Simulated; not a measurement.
Computed results, one entry a study. Some values are withheld and marked by numbers in brackets.

**Lattice dynamics of (YN)3(CdO)1 [001] superlattice, started as rocksalt type**

The structure is tetragonal, space group P4/mmm (No. 123). Conventional cell: a = 3.421 Å, b = 3.421 Å, c = 9.310 Å, α = 90.00°, β = 90.00°, γ = 90.00°. Cd has 2 N at 2.30 Å and 4 O at 2.42 Å nearest. N has 1 Cd at 2.30 Å and 5 Y at 2.35 to 2.42 Å nearest. Nearest to N lie 6 Y at 2.42 Å. Nearest to O lie 2 Y at 2.24 Å and 4 Cd at 2.42 Å. Nearest to Y lie 1 O at 2.24 Å and 5 N at 2.42 Å. Nearest to Y lie 6 N at 2.35 to 2.42 Å. Farther neighbours and most contacts between anions are not listed.

```xyz
8
Lattice="2.4187 2.4187 0.0000 -2.4187 2.4187 0.0000 0.0000 0.0000 9.3104" Properties=species:S:1:pos:R:3 pbc="T T T"
Cd    0.0000    2.4187    6.9828
N     0.0000    2.4187   -0.0236
N     0.0000    0.0000    2.3276
N     0.0000    2.4187    4.6788
O     0.0000    0.0000    6.9828
Y     0.0000    0.0000   -0.0897
Y     0.0000    2.4187    2.3276
Y     0.0000    0.0000    4.7449
```

| Quantity | Value |
| --- | --- |
| method | DFT LDA, scalar-relativistic, plane waves, PAW |
| program | unnamed code |
| settings of one run | cutoff 420 eV, 12×12×4 k-mesh, fixed occupations |
| cost | 4 runs, 4.3 min in all on 8 threads of AMD EPYC 7R43, shared host (the runs of this entry) |
| notes | The structure was built from a prototype and need not be the compound’s stable phase. The program’s warnings: field response mesh resolution. With the field response the log warns that the k mesh is coarse for the force constants too, so the frequencies may not be converged. In this run the field response is not settled by the k meshes in reach, so its dielectric tensor, Born charges and longitudinal modes are rough. The starting cell was built on a prototype and not taken from a measurement, so the phase need not exist. These are harmonic frequencies at zero temperature: anharmonic shifts, linewidths and thermal expansion are left out. |
| space group after relaxation (within 0.01 Å) | P4/mmm |
| volume per atom | 13.6 Å³ |
| gap on the k-mesh | 0.389 eV |
| highest optical mode at the zone centre (no LO-TO term) | 574 cm⁻¹ |
| top of the zone-centre spectrum with the field | [1] |
| lowest optical zone-centre mode | 92.9 cm⁻¹ |
| mean high-frequency dielectric constant | 8.96 |
| mean static dielectric constant | 50.6 |
| largest Born charge (third of the trace) | 4.21 e |
| imaginary modes at Γ (the only wavevector solved) | none |

Fill in the bracketed values.

[1] top of the zone-centre spectrum with the field ((YN)3(CdO)1 [001] superlattice, started as rocksalt type): 602 cm⁻¹. With the macroscopic field of the longitudinal modes the top of the zone-centre spectrum lies at 602 cm⁻¹, against 574 cm⁻¹ without it.

[Logs are printed without paths, hosts, clocks, repeated set-up lines and the standing remarks that a program may print on its own settings, such as how far it seeks lower states.]

[Hosts, paths, dates, database ids (printed as entryN), source tags and the programs' standing remarks are cut or masked in the printed files.]
